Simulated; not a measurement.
# Al(110) / 3 layers Au(110) / Al(110): resistance against film thickness, part 2 of 2

How does the resistance across the layers grow with the film in Al(110) / 3 layers Au(110) / Al(110)?

unnamed code; plane-wave DFT, PBEsol, PAW files; ballistic transport by layer matching (Landauer), zero bias; PAW set soft_1 (the session's first sound run).

So far, junction conductance per cell (G₀): step 2 (with 3 layers) 1.06; step 3 (18 atoms, film layers 5) 0.932; step 4 (18 atoms, film layers 6) 0.893; step 5 (20 atoms, film layers 8) 0.865.

## Step 6: With 10 layers, k-mesh 13×9×1, film layers 10

The stack now holds 10 film layers; the k-mesh follows the cell, and the energies span -0.27 to 0.27 eV.

System of this step: Al(110) / 10 layers Au(110) / Al(110). The cell holds 22 atoms: 12 Al and 10 Au. Its edges and angles: a = 2.862 Å, b = 4.048 Å, c = 31.809 Å, α = 90.0°, β = 90.0°, γ = 90.0°. It derives from Al and Au. Regions: lead, 12 atoms (12 Al); films, 10 atoms (10 Au). The structure is stacked along c, and the current runs across the ab planes.

Input file input.yaml:

```yaml
crystal:
  lattice:
    - [2.862347037, 0.0, 0.0]
    - [0.0, 4.04797, 0.0]
    - [0.0, 0.0, 31.8093937276]
  atoms:
    - { symbol: Al, position: [0.0, 0.0, 0.0224960829] }
    - { symbol: Al, position: [0.5, 0.5, 0.0674882488] }
    - { symbol: Al, position: [0.0, 0.0, 0.1124804147] }
    - { symbol: Al, position: [0.5, 0.5, 0.1574725805] }
    - { symbol: Al, position: [0.0, 0.0, 0.2024647464] }
    - { symbol: Al, position: [0.5, 0.5, 0.2474569122] }
    - { symbol: Au, position: [0.0, 0.0, 0.2929576956] }
    - { symbol: Au, position: [0.5, 0.5, 0.3389670966] }
    - { symbol: Au, position: [0.0, 0.0, 0.3849764976] }
    - { symbol: Au, position: [0.5, 0.5, 0.4309858985] }
    - { symbol: Au, position: [0.0, 0.0, 0.4769952995] }
    - { symbol: Au, position: [0.5, 0.5, 0.5230047005] }
    - { symbol: Au, position: [0.0, 0.0, 0.5690141015] }
    - { symbol: Au, position: [0.5, 0.5, 0.6150235024] }
    - { symbol: Au, position: [0.0, 0.0, 0.6610329034] }
    - { symbol: Au, position: [0.5, 0.5, 0.7070423044] }
    - { symbol: Al, position: [0.0, 0.0, 0.7525430878] }
    - { symbol: Al, position: [0.5, 0.5, 0.7975352536] }
    - { symbol: Al, position: [0.0, 0.0, 0.8425274195] }
    - { symbol: Al, position: [0.5, 0.5, 0.8875195853] }
    - { symbol: Al, position: [0.0, 0.0, 0.9325117512] }
    - { symbol: Al, position: [0.5, 0.5, 0.9775039171] }
kpoints:
  mp_grid: { grid: [13, 9, 1] }
hamiltonian:
  xc: pbesol
  pseudopotentials: { kind: paw, paw: { folder: soft_1 }, xc_functional: pbe }
scf:
  occupations: { method: fermi_dirac, width: 0.1 }
output:
  transmission:
    leads: [[0, 1]]
    kmesh: [26, 18]
    e_range: [-0.27, 0.27]
    de: 0.036
  write_potential: true
  write_density: true
  volumetric_format: npy
```

Command:

```sh
dft run input.yaml --threads 4 --pin off --max-ram 8192MiB --backend cpu --events-out ev --progress --plain --runs-dir out
```

The job ended after 3.7 min (4 threads of Arm Neoverse V2, shared host; peak memory 1.9 GiB).

Numbers from this step:

```yaml
free_energy: -136383.9618 eV
energy_at_zero_smearing: -136383.8415 eV
fermi_energy: 13.73 eV
step_of_the_lead_s_potential: 14.9 meV
ballistic_conductance_of_the_lead: 1.45e15 S/m²
estimated_errors_of_the_lead_s_conductance: 0, 7, 0.2 % (band edges, k-mesh, distance from neutral)
lead_conductance_per_cell: 2.174 G₀
conductance_of_the_junction: 5.73e14 S/m²
junction_conductance_per_cell: 0.8571 G₀
estimated_errors_of_the_junction_s_conductance: 0.2, 0.1, 8, 5.9, 0.7 % (energy step, band edges, k-mesh, leads' steps, distance from neutral)
area_resistance_that_the_stack_adds_contact_term_taken_off_spin_by_spin: 1.057 fΩ m²
```

Per spin. Table of transmission, zone mean by energy, zero at the Fermi level:

```csv
energy (eV),"transmission, zone mean"
-0.270,0.805
-0.234,0.795
-0.198,0.798
-0.162,0.801
-0.126,0.795
-0.090,0.824
-0.054,0.836
-0.018,0.853
0.018,0.869
0.054,0.869
0.090,0.879
0.126,0.891
0.162,0.881
0.198,0.882
0.234,0.917
0.270,0.922
```

The conductance of the junction is 5.7e14 S/m², 0.92 % under the 5.8e14 S/m² of the last finished run, within the error estimates, leads' steps apart, of 7.1 and 8 %.

## Step 7: Cost and result by level

Times are for 4 threads of Arm Neoverse V2, shared host. Results by setting:

```csv
no.,film layers,"area resistance that the stack adds (contact term taken off, spin by spin) (fΩ m²)",conductance of the junction (S/m²),time,memory (GiB)
1,3,0.7183,7.12e14,5.3 min,1.2
2,5,0.9173,6.23e14,2.8 min,1.2
3,6,0.9863,5.97e14,2.9 min,1.3
4,8,1.042,5.78e14,3.4 min,1.5
5,10,1.057,5.73e14,3.7 min,1.9
```

## Step 8: With 5 layers

The run is repeated with changed settings as a check of sensitivity.

This step: plane-wave DFT, PBEsol, PAW files; ballistic transport by layer matching (Landauer), zero bias; changed: scf.occupations.method = "methfessel_paxton", scf.occupations.width = 0.01; PAW set soft_1.

System of this step: Al(110) / 5 layers Au(110) / Al(110). The cell holds 18 atoms: 13 Al and 5 Au. Cell: a = 2.862 Å, b = 4.048 Å, c = 25.923 Å, α = 90.0°, β = 90.0°, γ = 90.0°. It derives from Al and Au. Regions: lead, 13 atoms (13 Al); films, 5 atoms (5 Au). The structure is stacked along c, and the current runs across the ab planes.

input.yaml, the sections that differ from step 6:

```yaml
crystal:
  lattice:
    - [2.862347037, 0.0, 0.0]
    - [0.0, 4.04797, 0.0]
    - [0.0, 0.0, 25.9229114934]
  atoms:
    - { symbol: Al, position: [0.0, 0.0, 0.0276044132] }
    - { symbol: Al, position: [0.5, 0.5, 0.0828132395] }
    - { symbol: Al, position: [0.0, 0.0, 0.1380220658] }
    - { symbol: Al, position: [0.5, 0.5, 0.1932308921] }
    - { symbol: Al, position: [0.0, 0.0, 0.2484397185] }
    - { symbol: Al, position: [0.5, 0.5, 0.3036485448] }
    - { symbol: Au, position: [0.0, 0.0, 0.3594814837] }
    - { symbol: Au, position: [0.5, 0.5, 0.4159385353] }
    - { symbol: Au, position: [0.0, 0.0, 0.4723955868] }
    - { symbol: Au, position: [0.5, 0.5, 0.5288526384] }
    - { symbol: Au, position: [0.0, 0.0, 0.5853096899] }
    - { symbol: Al, position: [0.5, 0.5, 0.6411426289] }
    - { symbol: Al, position: [0.0, 0.0, 0.6963514552] }
    - { symbol: Al, position: [0.5, 0.5, 0.7515602815] }
    - { symbol: Al, position: [0.0, 0.0, 0.8067691079] }
    - { symbol: Al, position: [0.5, 0.5, 0.8619779342] }
    - { symbol: Al, position: [0.0, 0.0, 0.9171867605] }
    - { symbol: Al, position: [0.5, 0.5, 0.9723955868] }
scf:
  occupations: { method: methfessel_paxton, width: 0.01 }
# kpoints, hamiltonian, output: as in step 6
```

It took 3.2 min on 4 threads; peak memory 1.2 GiB; 12 min of CPU time.

Numbers from this step:

| Quantity | Value |
| --- | --- |
| free energy | -71864.1955 eV |
| Fermi energy | 11.51 eV |
| step of the lead's potential | 23.1 meV |
| ballistic conductance of the lead | 1.46e15 S/m² |
| estimated errors of the lead's conductance | 0, 7.2, 0.1 % (band edges, k-mesh, distance from neutral) |
| lead conductance per cell | 2.179 G₀ |
| conductance of the junction | 6.26e14 S/m² |
| junction conductance per cell | 0.9355 G₀ |
| estimated errors of the junction's conductance | 0.3, 0.1, 6.9, 7.2, 0.3 % (energy step, band edges, k-mesh, leads' steps, distance from neutral) |
| area resistance that the stack adds (contact term taken off, spin by spin) | 0.9123 fΩ m² |

Per spin. Table of transmission, zone mean by energy, zero at the Fermi level:

```csv
energy (eV),"transmission, zone mean"
-0.270,0.904
-0.234,0.908
-0.198,0.901
-0.162,0.887
-0.126,0.889
-0.090,0.924
-0.054,0.931
-0.018,0.935
0.018,0.944
0.054,0.933
0.090,0.952
0.126,0.962
0.162,0.962
0.198,0.984
0.234,0.990
0.270,0.991
```

With the changed settings the conductance of the junction moves by 0.39 % from the earlier run's 6.2e14 S/m².

## Step 9: Results

- area resistance, 3 layers: 0.718 fΩ m²
- area resistance, 5 layers: 0.917 fΩ m²
- area resistance, 6 layers: 0.986 fΩ m²
- area resistance, 8 layers: 1.04 fΩ m²
- area resistance, 10 layers: 1.06 fΩ m²

What this shows: The stack adds 0.72 fΩ m² with 3 layers and 1.1 fΩ m² with 10. From 5 to 10 layers it grows by 15 %, though no single step exceeds the two runs' error estimates together; nothing scatters inside a perfect film, so this is no ohmic growth. Atoms sit on ideal sites and aren't relaxed. Spin-orbit coupling is left out, which matters for Au. The program's estimate of the error from the leads' steps alone runs to 98 %, although the steps are small; only longer leads would test it. Au(110) is compressed by 0.74 % in plane to fit Al(110), at its own atomic volume.

[Logs are printed without paths, hosts, clocks, repeated set-up lines and the standing remarks that a program may print on its own settings, such as how far it seeks lower states.]

[Hosts, paths, dates, database ids (printed as entryN), source tags and the programs' standing remarks are cut or masked in the printed files.]
